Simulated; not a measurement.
# Br on Nb(110), hollow start, 2x2 cell: photoemission fingerprints, part 3 of 4

What would XPS and UPS show for Br on Nb(110), hollow start, 2x2 cell?

DFT, PBE, plane-wave PAW, default files, scalar-relativistic.

So far, work function, upper face (eV): step 2 (the clean face) 4.48; step 3 (relaxation) 4.14.

### 4. Layer-resolved bands, DOS and potential (continued)

A(k,E), total over k along the path and E. Zero: Fermi level.

Ten even steps from '0' (0.02 eV⁻¹) to '9' (5.88 eV⁻¹), each cell a mean:
```
320312456643431121345533311233
121232236532111023222532221321
121145556631013014556211354221
423246689531232324666323523434
134665579312223566557955322431
125876555422212687555774345521
236543343343224654334565356442
886444321211387544432257765668
321111100331122111110134577533
233310002453323321000245676443
443330013455443332001334421334
443232133147544323113221000144
222123431213422222442110000012
000212212000000111221100000000
000111111000000011111100000000
111122121111111112112111111111
000112211000000111221100000000
000001110000000000110000000000
000000000000000000000000000000
000000000000000000000000000000
000000000000000000000000000000
000000000000000000000000000000
```
Columns: k along the path (Å⁻¹) from 0 to 5.89 (not evenly spaced); rows upwards: E (eV) from -7.7 to 1.71.

A(k,E), top over k along the path and E. Zero: Fermi level.

Ten even steps from '_' (0.01 eV⁻¹) to '@' (1.42 eV⁻¹), each cell a mean:
```
==--..--::--++**++****++**==::::--::==++####====--::::--====
..::::::==::::==####==--..::::..----::::--**--------------..
..--::..==++==++%%%%==......==....++====**--::::==##**----..
--::==::==++++%%@@**==::::--::==--==++++++--::::**--++++----
::--==**++++++**@@==::----::--++**++++++##%%++**==--==++--::
..::==##****++++**==::::::..::**##****++++##%%++--==++**::..
--==++++++====++====--::::--++++++++==++****##**==**##==++--
##**++++++++++--..--::..--##**++++++++++----**####++++++++##
::::::::::::::....====::..::::::::::::....::--==++******--::
========::......--==**++========--........--====******==++==
**++====--....::--====++++**++====--....::----====::..----++
------::----::----..--==------::::--::::--::......____..----
::......::--==--......::--::......::====::..____________..::
______....::......____....______..........__________________
............::..........::......................::..........
++++====--------==++++****++++====--------==++++==++++++++++
..::--====::::--==--::::....::--==--::::--==----------::::..
....____..--==--..____........____::====::______________....
____________________________________________________________
____________________________________________________________
____________________________________________________________
____________________________________________________________
```
Columns: k along the path (Å⁻¹) from 0 to 5.89 (not evenly spaced); rows upwards: E (eV) from -7.7 to 1.71.

A(k,E), middle over k along the path and E. Zero: Fermi level.

Ten even steps from '0' (0.01 eV⁻¹) to '9' (1.78 eV⁻¹), each cell a mean:
```
210112336432320011333321211222
010132234311011023222311211110
111035554410012014556211112111
432136897311142224787323201135
234565458211124456447953211442
115764334532212675333664334521
236531124353224642113554345442
886443321212488543332245656678
321111100321132111110144688533
222300001552222320000256789532
222220013564322231001336631532
554222123268655323113221100155
433223331314633321332220000013
000212112000000121221100000000
000121111000000011111100000000
000011120000000002112000000000
000001210000000001221000000000
000001100000000000110000000000
000000000000000000000000000000
000000000000000000000000000000
000000000000000000000000000000
000000000000000000000000000000
```
Columns: k along the path (Å⁻¹) from 0 to 5.89 (not evenly spaced); rows upwards: E (eV) from -7.7 to 1.71.

A(k,E), bottom over k along the path and E. Zero: Fermi level.

Ten even steps from '_' (0.01 eV⁻¹) to '@' (2.96 eV⁻¹), each cell a mean:
```
--::__--..::--++****==------....::..----==++--==--..__::----
....__..--::..--**++::::__....__::::..::::++--::::::..::::..
..::....--======****--..__..--__..======++::....--++++--::..
--::--..--++++##%%**==....--::--::==++++**::::--++::--==::--
..::==++**++**##%%::..::::..--==++**++**##@@++++--::::==--..
__..==@@##**++++++--::::::__::**%%##**++++**##==::--++++..__
..--++++==------::----::..::--**++==----==++**++--++++==--::
%%##++--------..__::....--%%##==--------....++##**++++++**##
::::....__....____--::....::......__..____..::--++****++--::
::::--::________..==++--::::::--::________::--==++++==--==::
==------::______--==++++====--::--..____..--::----....::--==
--==--::::::..::--..==**++--==--::--....--::....________----
::..::..::--==--....__::--::..::::::====::....____________::
______....::::..::______________....::::....________________
________..........______________............________________
________........__________________......::__________________
__________..::..____________________....____________________
____________________________________________________________
____________________________________________________________
____________________________________________________________
____________________________________________________________
____________________________________________________________
```
Columns: k along the path (Å⁻¹) from 0 to 5.89 (not evenly spaced); rows upwards: E (eV) from -7.7 to 1.71.

Peaks of A(k,E) at the labelled points: for each region the eleven nearest the zero at most, each over 6 % of that point's highest, less those above the energy where the solved bands run out; weight and spread sum the levels within three half widths or 0.3 eV, so near peaks share levels. Peaks of the spectral function, the first 40 of 143 rows:

```tsv
point	weight on	E (eV)	A (1/eV)	weight near the peak	rms spread of levels (eV)
(½,0)	total	-4.9	1.316	0.658	0.129
(½,0)	total	-3.4	3.96	2.036	0.092
(½,0)	total	-2.66	3.757	1.892	0.084
(½,0)	total	-1.56	6.442	3.879	0.139
(½,0)	total	0.22	3.113	1.792	0.11
(½,0)	total	1.66	2.759	1.779	0.156
(½,0)	top	-5.8	0.264	0.098	0
(½,0)	top	-4.9	1.213	0.639	0.13
(½,0)	top	-3.42	0.692	0.331	0.092
(½,0)	top	-2.66	1.36	0.67	0.068
(½,0)	top	-1.5	1.234	0.845	0.172
(½,0)	top	-0.34	0.279	0.153	0.233
(½,0)	top	0.22	0.679	0.38	0.123
(½,0)	top	1.6	0.943	0.523	0.119
(½,0)	middle	-3.42	1.624	0.851	0.074
(½,0)	middle	-2.64	0.601	0.317	0.155
(½,0)	middle	-1.58	2.175	1.251	0.136
(½,0)	middle	0.24	1.186	0.663	0.096
(½,0)	middle	1.68	0.492	0.313	0.16
(½,0)	bottom	-3.38	1.657	0.841	0.089
(½,0)	bottom	-2.68	1.808	0.94	0.088
(½,0)	bottom	-1.56	3.117	1.782	0.109
(½,0)	bottom	0.22	1.247	0.748	0.114
(½,0)	bottom	1.7	1.44	0.883	0.137
Γ	total	-4.9	0.939	0.993	0.169
Γ	total	-4.36	2.069	0.834	0
Γ	total	-3.68	3.659	1.815	0.111
Γ	total	-2.52	0.466	0.177	0.221
Γ	total	-1.62	2.607	1.99	0.183
Γ	total	-1.26	2.929	2.175	0.194
Γ	total	-0.38	4.514	3.372	0.226
Γ	total	0.18	4.44	3.37	0.223
Γ	total	0.62	3.706	3.28	0.228
Γ	total	1.72	4.031	1.952	0.089
Γ	top	-3.68	0.837	0.484	0.169
Γ	top	-2.52	0.269	0.16	0.22
Γ	top	-2.2	0.213	0.112	0.156
Γ	top	-1.62	0.804	0.599	0.185
Γ	top	-1.24	1.014	0.758	0.207
Γ	top	-0.34	1.224	0.794	0.172
```

The DOS has structure finer than the step of the table below, so its rows give means over 2 eV, whole bins alone (the curve runs from -30.0 to 1.43 eV). Peaks (eV: height): total -4.9: 11.3, -2.6: 23.5, -1.4: 31.7, -0.4: 27.6; Nb 4d -2.5: 19.4, -1.4: 30.5; Nb 5s -5.0: 1.77, -3.3: 4.59, -0.4: 2.86; Br 4p -4.9: 8.00; Nb 5p* -2.4: 0.459, 0.1: 1.12.

* holds the states left over by the projection beside any projected weight of its own. DOS against E, zero at the Fermi level; means over each step; values in states/eV/cell:

```tsv
E (eV)	total	Nb 4d	Nb 5s	Br 4p	Nb 5p*	Br 4s	Nb 4p
-18	0	0	0	0	0	0	0
-16	1.000	0.0562	0.0570	8.4e-4	0.00484	0.881	0
-14	0	0	0	0	0	0	0
-12	0	0	0	0	0	0	0
-10	0	0	0	0	0	0	0
-8	0	0	0	0	0	0	0
-6	1.80	0.215	0.402	1.13	0.0240	0.0290	0
-4	6.94	3.27	2.34	1.19	0.131	0.00116	0
-2	21.5	19.2	1.67	0.219	0.405	0.00325	0
0	19.8	16.9	1.84	0.116	0.855	0.0117	0
```

Simulated valence spectra by photon energy, shown to 13 eV, since a deeper line would dwarf them at some energies; the 100 % can be that line's tail at the edge; this run's widths, added to any smearing of the DOS itself: Gaussian 0.15 eV, Lorentzian 0.1 eV plus 0.03 an eV of depth. Intensity against binding energy, zero at the Fermi level; values in % of the maximum within 13 eV:

```tsv
binding energy (eV)	21.2 eV	40.8 eV	100 eV	1486.7 eV	8047.8 eV
-1	1.34	1.43	0.511	1.40	1.29
0	38.6	41.5	11.5	38.5	30.8
1	87.4	93.3	25.2	85.3	57.2
2	59.7	63.0	19.5	58.6	43.9
3	46.3	43.0	16.2	51.1	57.3
4	8.80	9.87	7.86	10.5	23.7
5	72.0	87.4	95.8	67.9	96.3
6	5.70	6.93	7.91	5.84	9.40
7	1.04	1.24	1.29	1.15	1.83
8	0.498	0.596	0.636	0.632	1.11
9	0.303	0.374	0.448	0.461	0.913
10	0.208	0.270	0.397	0.396	0.889
11	0.152	0.218	0.422	0.385	0.970
12	-	0.196	0.528	0.418	1.17
```

Maxima picked by a test of local sharpness, so broad peaks and shoulders can be missing; peaks within 0.45 eV of a curve's cut are left out. Valence peaks, by row:

```tsv
photon energy (eV)	binding energy (eV)	height (% of the maximum within 13 eV)	main shell	its share (%)
21.2	4.95	75.49	Br 4p	87.7
21.2	2.4	72.27	Nb 4d	93.79
21.2	1.4	100	Nb 4d	97.77
21.2	0.45	82.59	Nb 4d	97.89
40.8	16.45	9.788	Br 4s	83.87
40.8	4.95	91.59	Br 4p	85.38
40.8	2.4	75.51	Nb 4d	92.66
40.8	1.35	100	Nb 4d	97.21
100	16.45	80.94	Br 4s	99.22
100	4.95	100	Br 4p	94.96
100	2.4	24.5	Nb 4d	66.01
100	1.35	26.7	Nb 4d	84.7
1487	16.45	32.13	Br 4s	96.28
1487	4.95	71.02	Br 4p	87.28
1487	2.45	73.1	Nb 4d	89.51
1487	1.4	100	Nb 4d	96.78
1487	0.45	84.06	Nb 4d	93.96
8048	16.45	120.2	Br 4s	98.13
8048	4.95	100	Br 4p	83.26
8048	2.55	65.75	Nb 4d	53.24
8048	1.35	62.89	Nb 4d	84.42
8048	0.45	68.37	Nb 4d	64.11
```

The planar mean, electrostatic potential oscillates, so the rows of the table below give means over windows of 1 Å about each position, cut where the curve ends. Its maxima inside the range that stand out by 2 % of the span (Å: eV): 8.6: -1.08, 11.0: -1.08, 13.4: -1.74, 15.7: -0.394. Its minima: 7.4: -21.5, 9.8: -21.4, 12.2: -21.4, 14.4: -21.6, 16.3: -1.84.

From the Fermi level. Planar mean, electrostatic potential against z; means over each step:

```tsv
z (Å)	planar mean, electrostatic potential (eV)
0	4.36
1	4.48
2	4.53
3	4.53
4	4.50
5	4.26
6	2.00
7	-12.7
8	-12.5
9	-6.12
10	-17.5
11	-3.60
12	-17.2
13	-6.79
14	-13.5
15	-12.0
16	-1.19
17	0.677
18	3.91
19	4.13
20	4.13
21	4.14
22	4.14
23	4.19
```

Shapes are the site's partial DOS without matrix elements, which overweights lines from ligand s bands. The intensity by emission energy less the core level's binding energy, zero at the Fermi level; read off at these points; values in % of the unpolarised maximum:

```tsv
emission energy less the core level's binding energy (eV)	Br K-beta valence	Br K-beta valence, E along x	Br K-beta valence, E along y	Br K-beta valence, E along z	Br L3-N1	Nb L-beta2
-29.0	0.357	0.357	0.355	0.361	0.406	0.274
-28.0	0.386	0.385	0.384	0.389	0.478	0.232
-27.0	0.420	0.419	0.418	0.423	0.572	0.223
-26.0	0.460	0.458	0.458	0.463	0.696	0.230
-25.0	0.506	0.504	0.503	0.510	0.866	0.244
-24.0	0.560	0.557	0.556	0.565	1.11	0.263
-23.0	0.623	0.619	0.618	0.630	1.46	0.287
-22.0	0.697	0.693	0.690	0.708	2.02	0.316
-21.0	0.786	0.780	0.776	0.801	2.98	0.351
-20.0	0.893	0.885	0.880	0.915	4.80	0.396
-19.0	1.03	1.01	1.01	1.06	8.90	0.455
-18.0	1.19	1.17	1.16	1.25	21.0	0.548
-17.0	1.40	1.37	1.35	1.49	68.0	0.716
-16.0	1.66	1.62	1.60	1.76	78.9	0.812
-15.0	1.98	1.95	1.92	2.07	24.3	0.796
-14.0	2.42	2.39	2.34	2.52	9.86	0.873
-13.0	3.03	2.99	2.93	3.17	5.20	1.01
-12.0	3.91	3.86	3.76	4.12	3.20	1.21
-11.0	5.24	5.15	4.99	5.58	2.18	1.49
-10.0	7.39	7.22	6.95	7.98	1.61	1.87
-9.0	11.1	10.8	10.3	12.3	1.28	2.45
-8.0	18.4	17.6	16.6	20.9	1.15	3.36
-7.0	34.4	32.5	30.2	40.5	1.34	4.95
-6.0	69.4	66.8	61.6	79.9	3.05	8.19
-5.4	93.8	95.3	90.0	96.3	4.52	11.7
-5.0	99.9	105	103	91.8	3.52	14.9
-4.9	99.3	105	104	88.9	3.15	15.8
-4.0	70.0	74.8	78.6	56.7	1.26	30.0
-3.0	41.7	42.0	46.4	36.7	0.892	63.7
-2.0	28.3	26.5	31.4	26.9	0.876	89.7
-1.0	19.4	18.1	21.7	18.3	1.22	98.4
0.0	12.6	12.0	14.0	11.5	1.07	62.3
1.0	7.81	7.58	8.58	7.17	0.429	23.6
```

Shapes are the site's partial DOS without matrix elements, which overweights lines from ligand s bands. Emission peaks, by row:

```tsv
line	energy (eV)	height (%)
Br K-beta valence	-5	100
Br K-beta valence, E along x	-4.95	105.5
Br K-beta valence, E along y	-4.85	104
Br K-beta valence, E along z	-5.35	96.58
Br L3-N1	-16.45	100
Nb L-beta2	-1.25	100
```

The spectra weight each projected shell by its atomic cross section (Dirac–Hartree–Slater) and angular factor, for unpolarised light with the analyser at 60° from the beam. Broadening, on top of any smearing of the DOS itself: a Gaussian of 0.15 eV and a Lorentzian of 0.1 eV plus 0.03 times the binding energy (full widths), Fermi edge at 300 K. Each atom is damped by exp[−depth/(λ cos θ)], θ = 75° from the normal, λ from the universal curve. Curves are cut 10 eV under the photon energy, above any shell that the free atom's threshold puts out of reach, or at the lower edge of the window: 11.2 eV at 21.2 eV, 30 eV at 40.8 eV, 30 eV at 100 eV, 30 eV at 1486.7 eV and 30 eV at 8047.8 eV. A star in tables and legends marks shells that hold the states left over by the projection (0.8 % of the filled ones), a stand-in for orbitals that the files don't project on. Dipole terms alone, which is rough above 3 keV; no background, satellites or final-state effects.

Share of each shell in the spectrum's area (%), by photon energy:

```tsv
shell	21.2 eV	40.8 eV	100 eV	1486.7 eV	8047.8 eV
Br 4s	0.0	2.4	32.0	6.5	14.0
Br 4p	21.5	21.9	36.3	12.6	9.5
Nb 5s	0.1	0.3	2.5	2.5	9.7
Nb 4p	0.0	4.7	6.8	30.6	52.1
Nb 4d	78.4	70.6	22.2	47.6	14.5
```

The window's lower edge cuts through Nb 4p, so the shares at energies that reach it are artefacts of the cut.

Regions along c: top from 13.3 to 20.5 Å, middle from 10.4 to 13.3 Å, bottom from 3.5 to 10.4 Å.

The largest force component on a free atom is 0.036 eV/Å, a little over the usual target of 0.03 eV/Å. At the Fermi level the DOS is 21.16 states/eV a cell, and on the broadened curves Nb 4d holds 85 % of the total there.

Run time: 1.9 min on 8 threads of Arm Neoverse V1, shared host (SCF, states at listed k-points, fields at the nuclei and DOS, PBE, Nb16Br, 17 atoms, k-mesh 8×8×1, cutoff 420 eV).

(Part 3 of 4 ends here.)

[Logs are printed without paths, hosts, clocks, repeated set-up lines and the standing remarks that a program may print on its own settings, such as how far it seeks lower states.]

[Hosts, paths, dates, database ids (printed as entryN), source tags and the programs' standing remarks are cut or masked in the printed files.]

[Maps of the electrostatic potential energy from the program leave out the sawtooth potential of an applied field or a dipole correction, so their vacuum need not be flat; work functions include it.]
